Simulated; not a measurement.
# Lattice dynamics of CsBr (model cell, started as zinc blende), part 3 of 3

How does CsBr (model cell, started as zinc blende) vibrate, and is this structure a minimum?

DFT PBEsol, scalar-relativistic, plane waves, PAW.

So far. Step 3 (Tight relaxation): The forces vanish by symmetry and the pressure is 0.000 GPa, within the tolerances set. The cell now holds 64.42 Å³/atom. Step 4 (Modes at Γ): Before it was imposed, the acoustic sum rule was missed by 1.3e-4 eV/Å² and the charge sum rule by 5.7e-6 e. Small misses are needed for a sound result but don't prove that mesh and cutoff are converged. The lowest optical mode is real, 79.8 cm⁻¹. The relaxed cell has a = 8.017 Å (conventional setting).

The structure was built from a prototype and need not be the compound's stable phase.

### Step 5. The dispersion

Stability and thermal properties need the whole zone. Linear response on a 2×2×2 q mesh gives force constants as far as a supercell of that size would, and the tensors from the zone-centre run are typed in so that the long-range dipole term is interpolated apart.

input.yaml

```yaml
crystal:
  lattice:
    - [0.0, 4.0086544917, 4.0086544917]
    - [4.0086544917, 0.0, 4.0086544917]
    - [4.0086544917, 4.0086544917, 0.0]
  atoms:
    - { symbol: Cs, position: [0.0, 0.0, 0.0] }
    - { symbol: Br, position: [0.25, 0.25, 0.25] }
kpoints:
  mp_grid: { grid: [6, 6, 6] }
hamiltonian:
  xc: pbesol
scf:
  occupations: { method: fixed }
output:
  eigenvalues: true
phonons:
  method: dfpt
  qmesh: [2, 2, 2]
  temperatures: { t_max: 1000, t_step: 50 }
  qpath:
    path:
      - [[0.0, 0.0, 0.0], [-0.5, -0.5, 0.0], [-0.375, -0.375, 0.25]]
      - [[-0.375, 0.0, 0.375], [0.0, 0.0, 0.0], [0.0, 0.0, 0.5], [-0.5, -0.25, 0.25], [-0.5, -0.5, 0.0]]
    npoints: 10
  non_analytic_term:
    high_frequency_dielectric_tensor: [[2.0982, 0.0, 0.0], [0.0, 2.0982, 0.0], [0.0, 0.0, 2.0982]]
    born_effective_charges:
      - { species: Cs, tensor: [[1.123, 0.0, 0.0], [0.0, 1.123, 0.0], [0.0, 0.0, 1.123]] }
      - { species: Br, tensor: [[-1.123, 0.0, 0.0], [0.0, -1.123, 0.0], [0.0, 0.0, -1.123]] }
    source: "zone-centre run at this cell"
```

Command:

```sh
> dft run input.yaml --threads 4 --pin off --max-ram 7168MiB --backend cpu --events-out ev --progress --plain --runs-dir out
```

Numbers of over 12 decimals in the logs are rounded to 6 here.

Output:

```text
Warning: phonons: the dynamical matrix that this run interpolates holds no multipole term above the dipole-dipole one, and a site of this crystal is no centre of inversion, so its interpolated transverse optical and acoustic branches and sound speeds can stay off near Gamma, and the density of states and the thermodynamics with them. What a run solves at a wave vector of phonons.qpoints, Gamma apart, where the deck admits one, is free of this, and under fd what a larger phonons.supercell samples
[...]
Crystal: 2 atoms, lattice volume = 128.833 Å³
Basis set: ecut = 420 eV, 2565 PW (Γ), exchange–correlation on 80×80×80 points (8 copies of the dense FFT grid, shifted against one another)
Bands: 12, of which v1, the nominal top of the filled ones, is band 8 counted from 1 (7 counted from 0)
Symmetry: 24 space group operations
k-points: 16 of 216 (time reversal used)
[...]
SCF iter   1: F=—  HF=-8325.630181 eV  |F-HF|=—  |Δ(HF+E_count)|=         —  Δρ=8.24e-4  dr2=9.00e-4  ethr=1.77e-3  ⟨swp⟩=6.0  Hψ=1122  notcnv=0  defer=28
[...]
SCF iter   7: F=-8325.630559 eV  HF=-8325.630559 eV  |F-HF|=1.82e-11  |Δ(HF+E_count)|=  2.89e-10  Δρ=3.67e-8  dr2=1.07e-12  ethr=1.00e-12  ⟨swp⟩=10.7  Hψ=1430  notcnv=0
SCF 1 converged in 7 iterations: F = -8325.630559 eV  dr2 = 1.07e-12
[...]
DFPT response loops at q = (0, 0, 0) (fractional): preconditioner auto → none (the input reference at scf.mixing.eps_inf says where Resta's filter doesn't serve); β = 0.50; Broyden in place of MSR1
[...]
SCF converged after 7 iterations
Free energy (F): -8325.630559 eV
[...]
Internal energy: -8325.630559 eV  (E = F + TS)
E sigma→0 (E₀):  -8325.630559 eV
Fermi energy:    -0.570963 eV
[...]
--- Band table (eV; the first three rows and the last of 16) ---
  k-point 0: bands = [... 4 lower, -6.8452, -0.8103, -0.8103, -0.8103, 3.5309, 6.6230, 6.6230, 7.5689]
  k-point 1: bands = [... 4 lower, -6.8444, -0.8272, -0.7840, -0.7840, 3.8980, 6.4343, 6.4343, 7.2915]
  k-point 2: bands = [... 4 lower, -6.8448, -0.8278, -0.7326, -0.7326, 4.7173, 6.3794, 6.3794, 6.5359]
  k-point 15: bands = [... 4 lower, -6.7529, -0.9236, -0.6513, -0.5710, 5.1278, 5.5031, 7.2134, 7.3813]
--- Phonons (Γ-DFPT): 2 representative perturbations + reference (Σ response iterations 6) ---
  ASR residual: 3.432e-5 → 0.000e0 eV/Å²; symmetrization residual: 4.906e-6 eV/Å²
  ASR residual per site (eV/Å²): 8.26e-6 3.43e-5
  Γ frequencies (cm⁻¹): 0.00 0.00 0.00 79.85 79.85 79.85
--- Phonons (arbitrary-q DFPT): 3 irreducible q on the 2×2×2 mesh ---
  q = [0.0000, 0.0000, 0.0000] (star 1, of the zone-centre solve; hermiticity 8.39e-6, symmetrization 2.05e-13): 0.00 0.00 0.00 79.85 79.85 79.85
  q = [0.0000, 0.0000, -0.5000] (star 4, 2 solved perturbations on 68 of 216 k-point pairs; hermiticity 2.44e-6, symmetrization 2.56e-13): 11.80 11.80 61.48 79.04 79.04 80.01
  q = [0.0000, -0.5000, -0.5000] (star 3, 4 solved perturbations in 152 linear systems a pass and spin channel, the states on 46 of 216 k-point pairs; hermiticity 3.74e-6, symmetrization 2.60e-13): 22.24 22.24 63.70 78.05 78.05 78.24
  sum rule: each row above includes the acoustic sum rule's correction from the zone centre's row sums; it moved no ω² by more than (0.34 cm⁻¹)²
  mesh force constants: q→R imaginary residual 1.59e-17; ASR residual 3.432e-5 → 0.000e0 eV/Å²; symmetrization residual 1.110e-15 eV/Å²
  interpolated dispersion: 63 rows × 6 modes
  density of states and harmonic sums: on the 14×14×14 q-mesh, interpolated from the force constants of a 2×2×2 supercell (with the dipole–dipole term of supplied tensors)
  largest difference from the sums on the solved wave vectors: F 8.64e-2 eV, S 1.19e-4 and C_V 3.22e-5 eV/K
  zero-point energy: 0.020695 eV/cell   skipped modes (ω ≤ 0): 3   left out of the sums: 1.82e-4 of the cell's modes: C_V's classical limit lies that fraction below 3 k_B per atom; for a crystal, a wire or a layer, F and S can be off by more, and a phonons.interpolated_qmesh denser along its periods is the remedy for the sampling
```

Elapsed: 15 s, on 4 threads of Arm Neoverse V2, shared host; peak memory 0.7 GiB.

Numbers from this step:

| Property | Result |
| --- | --- |
| sum-rule residual before enforcement | 3.43e-5 eV/Å² |
| lowest frequency on the path | 0 cm⁻¹ |
| highest frequency on the path or at a solved wavevector | 104.8 cm⁻¹ |
| mean frequency | 55.7 cm⁻¹ |
| Debye temperature (second moment) | 116 K |
| logarithmic mean frequency | 46 cm⁻¹ |
| lowest mode on the q mesh (acoustic modes at Γ apart) | 11.8 cm⁻¹ |
| zero-point energy per atom | 10.35 meV |
| heat capacity at 300 K | 24.75 J/(mol atoms K) |
| vibrational entropy at 300 K | 62.74 J/(mol atoms K) |
| edges of the widest gap between branches, on path and mesh | 63.7, 70.1 cm⁻¹ |

Frequencies (cm⁻¹) solved at each irreducible wavevector; negative means imaginary. Frequencies by wavevector, by row:

```
q in reciprocal lattice units  star  mode 1  mode 2  mode 3  mode 4  mode 5  mode 6
                        0 0 0     1       0       0       0    79.8    79.8    79.8
                     0 0 -0.5     4    11.8    11.8    61.5      79      79      80
                  0 -0.5 -0.5     3    22.2    22.2    63.7      78      78    78.2
```

Interpolated from a 2×2×2 q mesh, with the LO-TO term (at Γ the limit along the path; where Γ stands inside the path, tables give the limit on arrival). The phonon branches at the labelled points (cm⁻¹):

| point | branch 1 | branch 2 | branch 3 | branch 4 | branch 5 | branch 6 |
| --- | --- | --- | --- | --- | --- | --- |
| Γ | 0 | 0 | 0 | 80 | 80 | 105 |
| halfway | 14 | 14 | 38 | 79 | 79 | 95 |
| X | 22 | 22 | 64 | 78 | 78 | 78 |
| halfway | 22 | 28 | 62 | 75 | 78 | 80 |
| U | 20 | 36 | 58 | 72 | 78 | 82 |
| jump to K | 20 | 36 | 58 | 72 | 78 | 82 |
| halfway | 10 | 26 | 37 | 80 | 80 | 91 |
| Γ | 0 | 0 | 0 | 80 | 80 | 105 |
| halfway | 8 | 8 | 38 | 80 | 80 | 95 |
| L | 12 | 12 | 62 | 79 | 79 | 80 |
| halfway | 18 | 31 | 57 | 75 | 79 | 82 |
| W | 31 | 32 | 58 | 70 | 80 | 82 |
| halfway | 27 | 27 | 61 | 73 | 79 | 81 |
| X | 22 | 22 | 64 | 78 | 78 | 78 |

The phonon branches as a text plot (rows in cm⁻¹):

```
    103 |****                       *******
     98 |    **                   **       *
     94 |      *                 *          **
     90 |       **              *             *
     85 |         **           *               *
     81 |*******    * *******************************************
     76 |       *************                      ****       ***
     72 |               ****                           *******
     68 |
     63 |           ****                         **           ***
     59 |         **    ***                     *  ****  *****
     55 |                  *                   *       **
     50 |        *          *                 *
     46 |       *            **              *
     41 |                      *
     37 |      *          ***** *           *           *
     33 |    **         **     * *         *          ** ***
     28 |              *                             *   *  **
     24 |   *        **         * **      *         *   *     ***
     20 |        ****  *****     *                    **
     15 |  *   **           ***   ***    *        ****
     11 |    **                **   *        *******
      7 | ***                    *** *  * ***
      2 |**                         ******
         Γ           X  U|K            Γ         L        W     X
```

The phonon density of states has structure finer than the step of the table below, so its rows give means over 2.5 cm⁻¹, whole bins alone (the curve runs from 0.5 to 104 cm⁻¹). Peaks (cm⁻¹: height): 79.50: 0.923, 81.50: 0.292.

Tetrahedra on a 14×14×14 mesh, mean over bins of 1 cm-1. Interpolated from a 2×2×2 q mesh. Phonon density of states against wavenumber; means over each step:

wavenumber (cm⁻¹), phonon density of states (1/cm⁻¹/cell) and a bar:
```
      2.5      0.003 
      5.0      0.009 #
      7.5      0.022 #
     10.0      0.045 ###
     12.5      0.083 #####
     15.0      0.093 ######
     17.5      0.095 ######
     20.0      0.097 ######
     22.5      0.088 #####
     25.0      0.065 ####
     27.5      0.057 ####
     30.0      0.054 ###
     32.5      0.060 ####
     35.0      0.056 ####
     37.5      0.027 ##
     40.0      0.015 #
     42.5      0.017 #
     45.0      0.021 #
     47.5      0.027 ##
     50.0      0.034 ##
     52.5      0.047 ###
     55.0      0.084 #####
     57.5      0.069 ####
     60.0      0.026 ##
     62.5      0.006 
     65.0      0.000 
     67.5      0.000 
     70.0      0.005 
     72.5      0.045 ###
     75.0      0.069 ####
     77.5      0.255 ################
     80.0      0.479 ##############################
     82.5      0.178 ###########
     85.0      0.042 ###
     87.5      0.030 ##
     90.0      0.025 ##
     92.5      0.021 #
     95.0      0.017 #
     97.5      0.014 #
    100.0      0.011 #
    102.5      0.007
```

Phonopy on the run's constants, 13x13x13 mesh, Gaussian sigma 2.0 cm-1. Interpolated from a 2×2×2 q mesh. Table of partial phonon density of states by wavenumber; read off at these points; values in 1/cm⁻¹/cell:

```
wavenumber (cm⁻¹)       Br       Cs
            -5.00   2.5e-6   1.3e-5
            -2.50   6.9e-5   1.1e-4
             0.00   4.4e-4   7.3e-4
             2.50  0.00171  0.00283
             5.00  0.00435  0.00717
             7.50  0.00958   0.0157
            10.00   0.0186   0.0302
            12.50   0.0293   0.0475
            15.00   0.0350   0.0565
            16.30   0.0355   0.0572
            17.50   0.0352   0.0567
            20.00   0.0350   0.0567
            22.50   0.0321   0.0525
            25.00   0.0247   0.0410
            27.50   0.0215   0.0364
            30.00   0.0207   0.0357
            32.50   0.0198   0.0348
            35.00   0.0184   0.0328
            37.50   0.0118   0.0214
            40.00  0.00707   0.0131
            42.50  0.00618   0.0119
            45.00  0.00724   0.0147
            47.50  0.00844   0.0184
            50.00   0.0102   0.0251
            52.50   0.0122   0.0378
            55.00   0.0135   0.0556
            56.30   0.0124   0.0586
            57.50   0.0101   0.0529
            60.00  0.00439   0.0292
            62.50  0.00102  0.00983
            65.00   2.0e-4  0.00187
            67.50  0.00199   3.2e-4
            70.00   0.0137  0.00173
            72.50   0.0371  0.00734
            75.00   0.0724   0.0288
            77.50    0.176    0.100
            79.40    0.237    0.139
            80.00    0.230    0.133
            82.50    0.133   0.0660
            85.00   0.0497   0.0203
            87.50   0.0224  0.00912
            90.00   0.0176  0.00802
            92.50   0.0138  0.00678
            95.00   0.0117  0.00612
            97.50  0.00915  0.00501
           100.00  0.00695  0.00395
           102.50  0.00425  0.00247
           105.00  0.00153   9.0e-4
           107.50   2.0e-4   1.2e-4
           110.00   6.3e-6   6.3e-6
```

Second derivatives of the energy by pair, one row for each kind of neighbour of each atom listed. Each entry sums the pair over the periodic images of the supercell that the q mesh stands for, and in a polar crystal it holds the long-range dipole part too. Force constants by pair, by row:

| atom | neighbour | distance (Å) | third of the trace (eV/Å²) | along the pair's line (eV/Å²) |
| --- | --- | --- | --- | --- |
| Cs1 | itself | 0 | 1.465 | – |
| Cs1 | Br | 3.472 | -0.3049 | -0.8093 |
| Cs1 | Cs | 5.669 | -0.0452 | -0.2374 |
| Cs1 | Br | 6.648 | 0.0124 | 0.0182 |
| Br2 | itself | 0 | 1.336 | – |
| Br2 | Cs | 3.472 | -0.3049 | -0.8093 |
| Br2 | Br | 5.669 | -0.0245 | -0.1827 |
| Br2 | Cs | 6.648 | 0.0124 | 0.0182 |

Harmonic thermodynamic functions per atom, from the density of states. Interpolated from a 2×2×2 q mesh. Thermodynamic functions, by row:

```csv
T (K),F_vib (meV/atom),S (J/mol-atom/K),C_V (J/mol-atom/K)
0,10.35,0,0
50,5.27,20.93,19.64
100,-9.84,36.06,23.37
200,-56.78,52.74,24.53
300,-117,62.74,24.75
400,-185.9,69.88,24.84
500,-261.3,75.42,24.87
600,-341.9,79.96,24.89
700,-426.8,83.8,24.91
800,-515.4,87.12,24.91
900,-607.2,90.06,24.92
1000,-702,92.68,24.92
```

Harmonic mean-square displacement, third of the trace. Interpolated from a 2×2×2 q mesh. Mean square displacements, by row:

| T (K) | Cs1 U_eq (Å²) | Br2 U_eq (Å²) |
| --- | --- | --- |
| 0 | 0.00423 | 0.00523 |
| 100 | 0.03635 | 0.03851 |
| 300 | 0.1082 | 0.1142 |
| 600 | 0.2163 | 0.2282 |

Symmetry leaves 3 wavevectors to solve. The lowest mode among them, the acoustic zeros apart, lies at q = (0, 0, -0.5) and is real, 11.8 cm⁻¹.

### Step 6. Isotope substitution

An isotope changes the mass and not the force constants, so no new electronic calculation is needed; the shifts show which modes move this element.

The same force constants with the mass of Br changed from 79.904 to 80.916 u (phonopy, no LO-TO term). Both lists are sorted by frequency; levels can cross, so a row need not hold one and the same mode. Modes under 3 cm⁻¹ are left out. Isotope shifts, by row:

```
          q  rank  natural mass (cm⁻¹)  changed mass (cm⁻¹)
      0 0 0     4                79.85                79.54
      0 0 0     5                79.85                79.54
      0 0 0     6                79.85                79.54
   0 0 -0.5     1                 11.8                11.78
   0 0 -0.5     2                 11.8                11.78
   0 0 -0.5     3                61.48                61.42
   0 0 -0.5     4                79.04                78.74
   0 0 -0.5     5                79.04                78.74
   0 0 -0.5     6                80.01                79.58
0 -0.5 -0.5     1                22.24                22.18
0 -0.5 -0.5     2                22.24                22.18
0 -0.5 -0.5     3                 63.7                 63.7
0 -0.5 -0.5     4                78.05                77.75
0 -0.5 -0.5     5                78.05                77.76
0 -0.5 -0.5     6                78.24                77.76
```

A mode of this element alone would shift by -0.63 %. The highest zone-centre frequency without the field goes from 79.8 to 79.5 cm⁻¹ (-0.4 %). The product of the frequency ratios over all optical modes at Γ is 0.988; the product rule, (m/m′)^(3k/2) (M′/M)^(3/2) with k = 1 such atoms and M the mass of the cell, gives 0.988.

### Step 7. What came out

```
space group after relaxation (within 0.01 Å)            : F-43m
volume per atom                                         : 64.4 Å³
gap on the k-mesh                                       : 4.10 eV
highest optical mode at the zone centre (no LO-TO term) : 79.8 cm⁻¹
top of the zone-centre spectrum with the field          : 105 cm⁻¹
lowest optical zone-centre mode                         : 79.8 cm⁻¹
mean high-frequency dielectric constant                 : 2.10
mean static dielectric constant                         : 3.61
largest Born charge (third of the trace)                : 1.12 e
lowest mode on the q mesh (acoustic modes at Γ apart)   : 11.8 cm⁻¹
highest frequency on the path or at a solved wavevector : 105 cm⁻¹
zero-point energy per atom                              : 10.3 meV
heat capacity at 300 K                                  : 24.8 J/(mol atoms K)
vibrational entropy at 300 K                            : 62.7 J/(mol atoms K)
Debye temperature (second moment)                       : 116 K
imaginary modes on the 2×2×2 q mesh                     : none
```

In words: The structure is a minimum as far as tested: no mode is imaginary at the 3 irreducible wavevectors of the 2×2×2 mesh, and the softest away from the acoustic zeros lies at 12 cm⁻¹. Without the field, the optical modes at Γ form one degenerate level at 80 cm⁻¹. With the macroscopic field of the longitudinal modes the top of the zone-centre spectrum lies at 105 cm⁻¹, against 80 cm⁻¹ without it. Lattice motion raises the mean dielectric constant from 2.098 to 3.612. The strongest infrared line is at 80 cm⁻¹. Averaged over orientations, the strongest Raman line at 532 nm and 300 K is at 80 cm⁻¹, among the modes without the field; their longitudinal partners can be Raman active too. On the path and the mesh, the widest gap between branches runs from 64 to 70 cm⁻¹. The program warns that the interpolation holds no quadrupole term, so branches close to Γ can be off in this crystal. Spin-orbit coupling is left out, which can matter for the heavy elements here. The starting cell was built on a prototype and not taken from a measurement, so the phase need not exist. These are harmonic frequencies at zero temperature: anharmonic shifts, linewidths and thermal expansion are left out.

[Logs are printed without paths, hosts, clocks, repeated set-up lines and the standing remarks that a program may print on its own settings, such as how far it seeks lower states.]

[Hosts, paths, dates, database ids (printed as entryN), source tags and the programs' standing remarks are cut or masked in the printed files.]
